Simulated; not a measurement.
# N on V(110): change of the work function

Aim: the work function of V(110) at several coverages of N (top site), and the dipole that each adsorbate carries.

Method: plane-wave DFT, LDA, built-in PAW, in the first sound run; inputs show where later runs differ.

## Step 1: Starting point

The cell holds 4 atoms: 4 V. Its edges and angles: a = 2.615 Å, b = 2.615 Å, c = 24.406 Å, α = 90.0°, β = 90.0°, γ = 70.5°. Vacuum lies along c.

## Step 2: The clean slab

The bare slab comes first, as the zero from which every change is counted. The two lowest layers are held at bulk places and the upper ones relax. The dipole correction removes the false field that a one-sided slab makes across the periodic vacuum, so each face gets a flat vacuum level of its own.

The input, input.yaml:

```yaml
crystal:
  lattice:
    - [2.1354624792, -1.51, 0.0]
    - [2.1354624792, 1.51, 0.0]
    - [0.0, 0.0, 24.4063874376]
  atoms:
    - { symbol: V, position: [0.0, 0.0, 0.368755926] }
    - { symbol: V, position: [0.5, 0.5, 0.4562519753] }
    - { symbol: V, position: [0.0, 0.0, 0.5437480247] }
    - { symbol: V, position: [0.5, 0.5, 0.631244074] }
kpoints:
  mp_grid: { grid: [12, 12, 1] }
hamiltonian:
  xc: lda
scf:
  occupations: { method: fermi_dirac, width: 0.1 }
  convergence: { dr2_threshold: 1.0e-08 }
efield:
  axis: 3
  dipole_correction: true
  ramp_position: 0.97
  ramp_width: 0.06
relax:
  f_tol: 0.02
  max_steps: 60
  constraints: [{ sites: [0, 1] }]
output:
  write_potential: true
  write_density: true
  volumetric_format: npy
```

On the command line:

```
> dft run input.yaml --threads 4 --pin off --max-ram 12288MiB --backend cpu --events-out ev --progress --plain --runs-dir out
```

Numbers of over 12 decimals in the logs are rounded to 6 here.

The program printed:

```text
Engine: dft, aarch64-unknown-linux-gnu
Pseudopotentials: kind: paw
Pseudopotential: V, paw, valence charge 13, recommended cutoff 420 eV (normal), V.paw
Functional definition: SPW92
  exchange = slater_x
  correlation = pw_c
Crystal: 4 atoms, lattice volume = 157.399 Å³
Basis set: ecut = 420 eV, 3051 PW (Γ)
Bands: 32, of which v1, the nominal top of the filled ones, is band 26 counted from 1 (25 counted from 0)
Symmetry: 4 space group operations
k-points: 43 of 144
Non-local potential: V, projectors of the file, l = 0: 3, l = 1: 2, l = 2: 3, l = 3: 1
PAW form: soft (Blöchl's): semilocal exchange-correlation on the pseudo side does not see the compensation charge
PAW frozen core: V, regenerated for the run's functional, and the local potential with it (the file was generated under x = pbe(κ = 0.804, μ = 0.219515), c = pbe(β = 0.066725))
PAW one-centre angular grid: V, 590 points (default); XC on 64 Gauss nodes
Initial density: superposition of atomic densities (neutral atoms: chi_scale 0, normalization atom), corrected by the library's trained network
Initial wavefunctions: pseudopotential atomic-orbital guess
Functional: x = slater, c = lda
SCF iter   1: F=—  HF=-11439.289264 eV  |F-HF|=—  |Δ(HF+E_count)|=         —  Δρ=6.43e-3  dr2=3.53e-1  ethr=1.77e-3  p=0.000 e·Å  D=3.95e-14 V/Å  ΔV_dip=-0.00 eV  dr2_dipole=4.55e-7  V_vac-E_F(+/−)=5.11/5.11 eV  ⟨swp⟩=7.9  Hψ=6470  notcnv=0
efield: sawtooth ramp at fractional position 0.9700 (set: `efield.ramp_position`, or a place that a band, a saddle search or an elastic batch's reference lends), width 0.0600; the density the first Hamiltonian is built on has a dipole p = 0.000 e·Å; the dipole correction subtracts the counter field D = 3.95e-14 V/Å, which shifts the + side's vacuum level by -0.00 eV against the − side's; the planar-averaged density in the ramp window peaks in size at 3.1e-5 e/Å³
preconditioner: auto → LDOS  [metal: Δε(μ)=0.007 eV  Ē_g=2.710 eV  σ=0.100 eV  W_gap=0.02  n_scr=16 (ndim 8)  ℏωp=13.2 eV  f_vac=0.577  D(μ)=7.12/eV (n_scr^D=66)  β→1.0]
SCF iter   2: F=—  HF=-11439.282565 eV  |F-HF|=—  |Δ(HF+E_count)|=   6.70e-3  Δρ=4.40e-3  dr2=4.87e-2  ethr=6.78e-4  p=-0.000 e·Å  D=-2.18e-5 V/Å  ΔV_dip=0.00 eV  dr2_dipole=1.60e-9  V_vac-E_F(+/−)=4.99/4.99 eV  ⟨swp⟩=2.4  Hψ=2305  notcnv=0
SCF iter   3: F=—  HF=-11439.274102 eV  |F-HF|=—  |Δ(HF+E_count)|=   8.46e-3  Δρ=1.98e-3  dr2=8.45e-3  ethr=9.37e-5  p=-0.000 e·Å  D=-6.88e-5 V/Å  ΔV_dip=0.00 eV  dr2_dipole=3.39e-11  V_vac-E_F(+/−)=5.02/5.02 eV  ⟨swp⟩=3.1  Hψ=2901  notcnv=0
SCF iter   4: F=—  HF=-11439.272394 eV  |F-HF|=—  |Δ(HF+E_count)|=   1.71e-3  Δρ=2.77e-4  dr2=1.41e-4  ethr=1.62e-5  p=-0.000 e·Å  D=-1.60e-5 V/Å  ΔV_dip=0.00 eV  dr2_dipole=6.13e-7  V_vac-E_F(+/−)=5.01/5.01 eV  ⟨swp⟩=2.4  Hψ=2092  notcnv=0
SCF iter   5: F=—  HF=-11439.272471 eV  |F-HF|=—  |Δ(HF+E_count)|=   7.76e-5  Δρ=1.17e-4  dr2=2.23e-5  ethr=2.70e-7  p=-0.000 e·Å  D=-1.03e-5 V/Å  ΔV_dip=0.00 eV  dr2_dipole=5.17e-7  V_vac-E_F(+/−)=5.00/5.00 eV  ⟨swp⟩=2.5  Hψ=2504  notcnv=0
SCF iter   6: F=—  HF=-11439.272476 eV  |F-HF|=—  |Δ(HF+E_count)|=   4.85e-6  Δρ=4.07e-5  dr2=2.55e-6  ethr=4.28e-8  p=-0.000 e·Å  D=-5.89e-8 V/Å  ΔV_dip=0.00 eV  dr2_dipole=4.46e-8  V_vac-E_F(+/−)=5.00/5.00 eV  ⟨swp⟩=2.7  Hψ=2505  notcnv=0
SCF iter   7: F=—  HF=-11439.272475 eV  |F-HF|=—  |Δ(HF+E_count)|=   1.46e-6  Δρ=1.14e-5  dr2=2.80e-7  ethr=4.90e-9  p=0.000 e·Å  D=6.38e-7 V/Å  ΔV_dip=-0.00 eV  dr2_dipole=5.93e-10  V_vac-E_F(+/−)=5.00/5.00 eV  ⟨swp⟩=2.7  Hψ=2350  notcnv=0
SCF iter   8: F=—  HF=-11439.272475 eV  |F-HF|=—  |Δ(HF+E_count)|=   2.21e-7  Δρ=4.51e-6  dr2=9.16e-8  ethr=5.39e-10  p=0.000 e·Å  D=3.33e-7 V/Å  ΔV_dip=-0.00 eV  dr2_dipole=2.38e-12  V_vac-E_F(+/−)=5.00/5.00 eV  ⟨swp⟩=2.0  Hψ=1703  notcnv=0
SCF iter   9: F=—  HF=-11439.272475 eV  |F-HF|=—  |Δ(HF+E_count)|=   4.18e-8  Δρ=2.52e-6  dr2=1.70e-8  ethr=1.76e-10  p=0.000 e·Å  D=5.65e-7 V/Å  ΔV_dip=-0.00 eV  dr2_dipole=4.38e-10  V_vac-E_F(+/−)=5.00/5.00 eV  ⟨swp⟩=2.0  Hψ=1640  notcnv=0
SCF iter  10: F=-11439.272475 eV  HF=-11439.272475 eV  |F-HF|=2.96e-9  |Δ(HF+E_count)|=   3.25e-9  Δρ=1.24e-6  dr2=3.71e-9  ethr=1.92e-11  p=0.000 e·Å  D=1.64e-7 V/Å  ΔV_dip=-0.00 eV  dr2_dipole=5.35e-12  V_vac-E_F(+/−)=5.00/5.00 eV  ⟨swp⟩=9.2  Hψ=8597  notcnv=0
SCF 1 converged in 10 iterations: F = -11439.272475 eV  dr2 = 3.71e-9
  greatest PAW one-centre occupation: 1.000 electrons in one spin orbital (limit 2), on the V atom at site 2 (counted from 0), in its partial waves of l = 0
relax step   1: F+E_penalty+E_count = -11439.27247513 eV  Δ(F+E_penalty+E_count) = +0.000e0 eV  max|allowed force component| = 1.057e0 eV/Å  Δτ_max = 0.0000 Å  (10 SCF iters, accepted)
Initial density: handed on by an earlier stage of this run
Initial wavefunctions: those handed on with the density
SCF iter   1: F=—  HF=-11439.633063 eV  |F-HF|=—  |Δ(HF+E_count)|=         —  Δρ=2.59e-2  dr2=6.77e0  ethr=3.10e-3  p=-0.000 e·Å  D=-8.78e-7 V/Å  ΔV_dip=0.00 eV  dr2_dipole=6.95e-1  V_vac-E_F(+/−)=5.04/5.04 eV  ⟨swp⟩=4.6  Hψ=4067  notcnv=0
efield: sawtooth ramp at fractional position 0.9700 (set: `efield.ramp_position`, or a place that a band, a saddle search or an elastic batch's reference lends), width 0.0600; the density the first Hamiltonian is built on has a dipole p = -0.000 e·Å; the dipole correction subtracts the counter field D = -8.78e-7 V/Å, which shifts the + side's vacuum level by +0.00 eV against the − side's; the planar-averaged density in the ramp window peaks in size at 4.4e-6 e/Å³
preconditioner: auto → LDOS  [metal: Δε(μ)=0.023 eV  Ē_g=2.835 eV  σ=0.100 eV  W_gap=0.06  n_scr=16 (ndim 8)  ℏωp=13.2 eV  f_vac=0.585  D(μ)=6.45/eV (n_scr^D=48)  β→1.0]
SCF iter   2: F=—  HF=-11439.497005 eV  |F-HF|=—  |Δ(HF+E_count)|=   1.36e-1  Δρ=1.07e-2  dr2=1.01e0  ethr=3.10e-3  p=0.013 e·Å  D=1.45e-2 V/Å  ΔV_dip=-0.35 eV  dr2_dipole=1.56e-2  V_vac-E_F(+/−)=4.61/4.96 eV  ⟨swp⟩=2.1  Hψ=2312  notcnv=0
SCF iter   3: F=—  HF=-11439.442378 eV  |F-HF|=—  |Δ(HF+E_count)|=   5.46e-2  Δρ=3.31e-3  dr2=7.28e-2  ethr=1.93e-3  p=0.003 e·Å  D=3.69e-3 V/Å  ΔV_dip=-0.09 eV  dr2_dipole=9.66e-3  V_vac-E_F(+/−)=4.92/5.01 eV  ⟨swp⟩=2.2  Hψ=2064  notcnv=0
SCF iter   4: F=—  HF=-11439.432926 eV  |F-HF|=—  |Δ(HF+E_count)|=   9.45e-3  Δρ=1.10e-3  dr2=2.49e-3  ethr=1.40e-4  p=0.004 e·Å  D=4.90e-3 V/Å  ΔV_dip=-0.12 eV  dr2_dipole=3.50e-5  V_vac-E_F(+/−)=4.89/5.01 eV  ⟨swp⟩=3.2  Hψ=2798  notcnv=0
[...]
SCF iter   6: F=—  HF=-11439.502465 eV  |F-HF|=—  |Δ(HF+E_count)|=   4.48e-5  Δρ=9.04e-5  dr2=2.17e-5  ethr=3.60e-7  p=0.007 e·Å  D=7.56e-3 V/Å  ΔV_dip=-0.18 eV  dr2_dipole=7.80e-8  V_vac-E_F(+/−)=4.83/5.01 eV  ⟨swp⟩=2.1  Hψ=1816  notcnv=0
SCF iter   7: F=—  HF=-11439.502476 eV  |F-HF|=—  |Δ(HF+E_count)|=   1.17e-5  Δρ=3.71e-5  dr2=4.40e-6  ethr=4.17e-8  p=0.006 e·Å  D=7.24e-3 V/Å  ΔV_dip=-0.18 eV  dr2_dipole=4.30e-7  V_vac-E_F(+/−)=4.84/5.01 eV  ⟨swp⟩=2.0  Hψ=1881  notcnv=0
SCF iter   8: F=—  HF=-11439.502467 eV  |F-HF|=—  |Δ(HF+E_count)|=   9.68e-6  Δρ=2.04e-5  dr2=1.01e-6  ethr=8.46e-9  p=0.006 e·Å  D=7.16e-3 V/Å  ΔV_dip=-0.17 eV  dr2_dipole=6.93e-9  V_vac-E_F(+/−)=4.84/5.01 eV  ⟨swp⟩=2.2  Hψ=1907  notcnv=0
SCF iter   9: F=—  HF=-11439.502467 eV  |F-HF|=—  |Δ(HF+E_count)|=   2.34e-7  Δρ=3.27e-6  dr2=6.60e-8  ethr=1.94e-9  p=0.006 e·Å  D=7.13e-3 V/Å  ΔV_dip=-0.17 eV  dr2_dipole=9.43e-9  V_vac-E_F(+/−)=4.84/5.01 eV  ⟨swp⟩=2.1  Hψ=1783  notcnv=0
SCF iter  10: F=-11439.502467 eV  HF=-11439.502467 eV  |F-HF|=3.19e-9  |Δ(HF+E_count)|=   6.11e-8  Δρ=1.18e-6  dr2=4.09e-9  ethr=1.92e-11  p=0.006 e·Å  D=7.11e-3 V/Å  ΔV_dip=-0.17 eV  dr2_dipole=1.45e-12  V_vac-E_F(+/−)=4.84/5.01 eV  ⟨swp⟩=9.8  Hψ=9165  notcnv=0
SCF 3 converged in 10 iterations: F = -11439.502467 eV  dr2 = 4.09e-9
relax step   3: F+E_penalty+E_count = -11439.50246696 eV  Δ(F+E_penalty+E_count) = -6.989e-2 eV  max|allowed force component| = 1.688e-1 eV/Å  Δτ_max = 0.1960 Å  (10 SCF iters, accepted)
[...]
relax step   4: F+E_penalty+E_count = -11439.50531439 eV  Δ(F+E_penalty+E_count) = -2.847e-3 eV  max|allowed force component| = 9.820e-2 eV/Å  Δτ_max = 0.0561 Å  (9 SCF iters, accepted)
SCF iter   1: F=—  HF=-11439.509089 eV  |F-HF|=—  |Δ(HF+E_count)|=         —  Δρ=3.71e-3  dr2=1.78e-1  ethr=3.01e-3  p=0.006 e·Å  D=6.58e-3 V/Å  ΔV_dip=-0.16 eV  dr2_dipole=3.33e-2  V_vac-E_F(+/−)=4.86/5.02 eV  ⟨swp⟩=1.8  Hψ=2129  notcnv=0
efield: sawtooth ramp at fractional position 0.9700 (set: `efield.ramp_position`, or a place that a band, a saddle search or an elastic batch's reference lends), width 0.0600; the density the first Hamiltonian is built on has a dipole p = 0.006 e·Å; the dipole correction subtracts the counter field D = 6.58e-3 V/Å, which shifts the + side's vacuum level by -0.16 eV against the − side's; the planar-averaged density in the ramp window peaks in size at 4.9e-6 e/Å³
preconditioner: auto → LDOS  [metal: Δε(μ)=0.013 eV  Ē_g=2.863 eV  σ=0.100 eV  W_gap=0.03  n_scr=16 (ndim 8)  ℏωp=13.2 eV  f_vac=0.591  D(μ)=6.51/eV (n_scr^D=48)  β→1.0]
SCF iter   2: F=—  HF=-11439.506342 eV  |F-HF|=—  |Δ(HF+E_count)|=   2.75e-3  Δρ=9.43e-4  dr2=4.21e-3  ethr=3.42e-4  p=0.006 e·Å  D=6.53e-3 V/Å  ΔV_dip=-0.16 eV  dr2_dipole=3.60e-4  V_vac-E_F(+/−)=4.86/5.02 eV  ⟨swp⟩=1.1  Hψ=1724  notcnv=0
SCF iter   3: F=—  HF=-11439.506223 eV  |F-HF|=—  |Δ(HF+E_count)|=   1.19e-4  Δρ=6.17e-4  dr2=1.46e-3  ethr=8.09e-6  p=0.006 e·Å  D=6.59e-3 V/Å  ΔV_dip=-0.16 eV  dr2_dipole=2.94e-5  V_vac-E_F(+/−)=4.86/5.02 eV  ⟨swp⟩=3.0  Hψ=2551  notcnv=0
SCF iter   4: F=—  HF=-11439.505996 eV  |F-HF|=—  |Δ(HF+E_count)|=   2.27e-4  Δρ=8.07e-5  dr2=2.36e-5  ethr=2.80e-6  p=0.006 e·Å  D=6.72e-3 V/Å  ΔV_dip=-0.16 eV  dr2_dipole=1.45e-6  V_vac-E_F(+/−)=4.85/5.02 eV  ⟨swp⟩=2.1  Hψ=1970  notcnv=0
SCF iter   5: F=—  HF=-11439.505997 eV  |F-HF|=—  |Δ(HF+E_count)|=   5.83e-7  Δρ=2.35e-5  dr2=1.64e-6  ethr=4.54e-8  p=0.006 e·Å  D=6.75e-3 V/Å  ΔV_dip=-0.16 eV  dr2_dipole=3.50e-8  V_vac-E_F(+/−)=4.85/5.02 eV  ⟨swp⟩=2.9  Hψ=2386  notcnv=0
SCF iter   6: F=—  HF=-11439.505995 eV  |F-HF|=—  |Δ(HF+E_count)|=   2.19e-6  Δρ=9.54e-6  dr2=2.64e-7  ethr=3.16e-9  p=0.006 e·Å  D=6.79e-3 V/Å  ΔV_dip=-0.17 eV  dr2_dipole=3.09e-9  V_vac-E_F(+/−)=4.85/5.02 eV  ⟨swp⟩=2.1  Hψ=1870  notcnv=0
SCF iter   7: F=—  HF=-11439.505995 eV  |F-HF|=—  |Δ(HF+E_count)|=   1.94e-7  Δρ=3.64e-6  dr2=4.43e-8  ethr=5.07e-10  p=0.006 e·Å  D=6.82e-3 V/Å  ΔV_dip=-0.17 eV  dr2_dipole=1.37e-8  V_vac-E_F(+/−)=4.85/5.02 eV  ⟨swp⟩=2.2  Hψ=1865  notcnv=0
SCF iter   8: F=-11439.505995 eV  HF=-11439.505995 eV  |F-HF|=4.34e-9  |Δ(HF+E_count)|=   2.70e-9  Δρ=1.00e-6  dr2=4.27e-9  ethr=1.92e-11  p=0.006 e·Å  D=6.83e-3 V/Å  ΔV_dip=-0.17 eV  dr2_dipole=2.97e-10  V_vac-E_F(+/−)=4.85/5.02 eV  ⟨swp⟩=9.9  Hψ=9013  notcnv=0
SCF 5 converged in 8 iterations: F = -11439.505995 eV  dr2 = 4.27e-9
relax step   5: F+E_penalty+E_count = -11439.50599480 eV  Δ(F+E_penalty+E_count) = -6.804e-4 eV  max|allowed force component| = 2.321e-3 eV/Å  Δτ_max = 0.0158 Å  (8 SCF iters, accepted)
NSCF: frozen V_eff on 43 k-points
the search or the solves at the SCF's close seem to have found levels that the self-consistency loop had missed (the run counts 1). By its estimate they hold 1.89e-11 electrons. The energies and the density leave them out; if the run goes on with those levels, later outputs use occupations computed again with them
WARN: The output density's exchange-correlation potential varies sharply where the density is thin. Do not read a vacuum level from v_tot or v_xc, or from such a field of the output density. On a cell that repeats whose density bears no net charge and no dipole along the vacuum's axis use v_es (v_loc + v_h of the components); under efield.dipole_correction with no amplitude use v_es + v_field, which holds any externa [...]
SCF converged after 8 iterations
Free energy (F): -11439.505995 eV
Harris-Foulkes:  -11439.505995 eV  (|F-HF|=4.34e-9)
Internal energy: -11439.294344 eV  (E = F + TS)
E sigma→0 (E₀):  -11439.400169 eV
Entropy (-TS):   -0.211651 eV (-52.913 meV/atom)
Fermi energy:    2.475216 eV
Dipole field:    D = 0.006858 V/Å  (p = 0.005965 e·Å, saw-weighted, corrected)
Work function:   Φ+ = 4.8518 eV   Φ− = 5.0192 eV
Levels:          The Fermi level and band energies are counted from a zero that moves with the ramp; work functions are not
--- Per-component energies (eV) ---
  E_band       = -1300.579087
  E_kinetic    = 1343.641609
  E_local      = -74867.651085  (includes V_loc(G=0)·N_el)
  E_nonlocal   = -159.074979
  E_hartree    = 36918.132075
  E_xc         = -514.840791
  E_vxc        = -656.263758  (∫ρ·V_xc dr)
  E_paw        = -4248.297394  (= ΣΔE_a)
  E_vpaw       = -797.531853  (= ΣTr[D̂ρ^β])
  E_aug_tail   = 0.000981  (compensation charges beyond the density's cutoff)
  E_efield     = 0.000020  (sawtooth field / dipole correction)
  E_vefield    = 0.051585  (∫n·V_field dr)
  E_ewald      = 30087.410621
  E_core_change = 1.384599  (= ΣΔE_core)
  E_smearing   = -0.211651  (= −TS)
  E_closure    = 0.000000  (closes the sum)
  Σ components = -11439.505995   (vs F -11439.505995, Δ=0.00e0)
--- Forces (eV/Å), atoms counted from 1 ---
  atom   1  V      0.00000000     0.00000000     1.04593251
  atom   2  V     -0.00000000     0.00000000    -1.04770628
  atom   3  V      0.00000000     0.00000000     0.00232057
  atom   4  V     -0.00000000     0.00000000    -0.00046768
  max |Σ_I F_I| component: 7.91e-5 eV/Å
--- Band table (eV; the first three rows and the last of 43) ---
  k-point 0: bands = [... 22 lower, 2.0497, 2.2049, 2.2533, 2.5712, 2.7714, 2.8976, 3.1161, 3.7198, ... 2 higher]
  k-point 1: bands = [... 22 lower, 1.9866, 2.1736, 2.2109, 2.5914, 2.7940, 2.8696, 2.9884, 3.8335, ... 2 higher]
  k-point 2: bands = [... 22 lower, 1.8548, 2.0438, 2.1474, 2.2969, 2.5222, 3.0808, 3.2201, 3.2860, ... 2 higher]
  k-point 42: bands = [... 22 lower, 1.1403, 1.7168, 2.4248, 3.7415, 3.9821, 4.0417, 4.4176, 4.9339, ... 2 higher]
--- Relaxed structure (5 steps of the walk, 5 accepted, 0 SCFs on fresh bases) ---
  F+E_penalty+E_count = -11439.50599480 eV   max|allowed force component| = 2.321e-3 eV/Å
  atoms:
    - { symbol: V, position: [0.0, 0.0, 0.368756] }
    - { symbol: V, position: [0.500000, 0.500000, 0.4562519753] }
    - { symbol: V, position: [-5.813680157731371e-18, -5.813680157731371e-18, 0.537639] }
    - { symbol: V, position: [0.500000, 0.500000, 0.613663] }
```

It took 31 s on 4 threads of Arm Neoverse V1, shared host; peak memory 0.49 GiB; 2 min of CPU time.

This run has no spin polarisation, although V can carry a moment.

Relaxation path:

```
step  energy less that of the first step (eV)  largest force component (eV/Å)
   1                                   0.0000                          1.0568
   2                                  -0.1601                          0.6814
   3                                  -0.2300                          0.1688
   4                                  -0.2328                          0.0982
   5                                  -0.2335                          0.0023
```

Forces are held to the 4 operations that the run works with; a distortion that breaks them can't arise in this run.

The atoms that moved most (Å):

```
atom     dx     dy      dz  length
  V4  0.000  0.000  -0.429   0.429
  V3  0.000  0.000  -0.149   0.149
```

The relaxed structure:

```cif
data_structure
_symmetry_space_group_name_H-M 'P 1'
_symmetry_Int_Tables_number 1
_cell_length_a 2.6154
_cell_length_b 2.6154
_cell_length_c 24.4064
_cell_angle_alpha 90.000
_cell_angle_beta 90.000
_cell_angle_gamma 70.529
_cell_volume 157.40
loop_
_atom_site_label
_atom_site_type_symbol
_atom_site_fract_x
_atom_site_fract_y
_atom_site_fract_z
_atom_site_occupancy
V1 V 0.00000 0.00000 0.36876 1
V2 V 0.50000 0.50000 0.45625 1
V3 V 0.00000 0.00000 0.53764 1
V4 V 0.50000 0.50000 0.61366 1
```

Numbers from this step:

```
energy at zero smearing        : -11439.4002 eV
work function, upper face      : 4.852 eV
work function, lower face      : 5.019 eV
dipole along the normal        : 0.005965 e·Å
step between the vacuum levels : -0.1674 eV
```

Running mean over 2.135 Å of the planar mean; the ramp of the sawtooth is left out. Table of electron's electrostatic potential energy less the Fermi level by z:

z (Å), electron's electrostatic potential energy less the Fermi level (eV) and a bar from the least value:
```
      3.0       5.02 ##############################
      3.5       5.02 ##############################
      4.0       5.02 ##############################
      4.5       5.02 ##############################
      5.0       5.01 ##############################
      5.5       4.98 ##############################
      6.0       4.89 ##############################
      6.5       4.60 #############################
      7.0       3.75 ###########################
      7.5       1.20 ######################
      8.0      -2.78 ##############
      8.5      -6.32 #######
      9.0      -7.66 ####
      9.5      -7.66 ####
     10.0      -7.54 ####
     10.5      -7.52 ####
     11.0      -7.62 ####
     11.5      -8.19 ###
     12.0      -8.60 ##
     12.5      -8.50 ##
     13.0      -8.10 ###
     13.5      -8.97 #
     14.0      -9.59 
     14.5      -9.32 #
     15.0      -8.11 ###
     15.5      -6.27 #######
     16.0      -2.67 ##############
     16.5       1.25 ######################
     17.0       3.67 ###########################
     17.5       4.47 #############################
     18.0       4.73 #############################
     18.5       4.81 ##############################
     19.0       4.84 ##############################
     19.5       4.85 ##############################
     20.0       4.85 ##############################
     20.5       4.85 ##############################
     21.0       4.85 ##############################
```

The relaxation took 5 steps and lowered the energy by 0.23 eV; the largest force on the free atoms ends at 0.0023 eV/Å.

The work function of the upper face is 4.85 eV.

(Part 1 of 5 ends here.)

[Logs are printed without paths, hosts, clocks, repeated set-up lines and the standing remarks that a program may print on its own settings, such as how far it seeks lower states.]

[Hosts, paths, dates, database ids (printed as entryN), source tags and the programs' standing remarks are cut or masked in the printed files.]

[Maps of the electrostatic potential energy from the program leave out the sawtooth potential of an applied field or a dipole correction, so their vacuum need not be flat; planar profiles and work functions include it.]
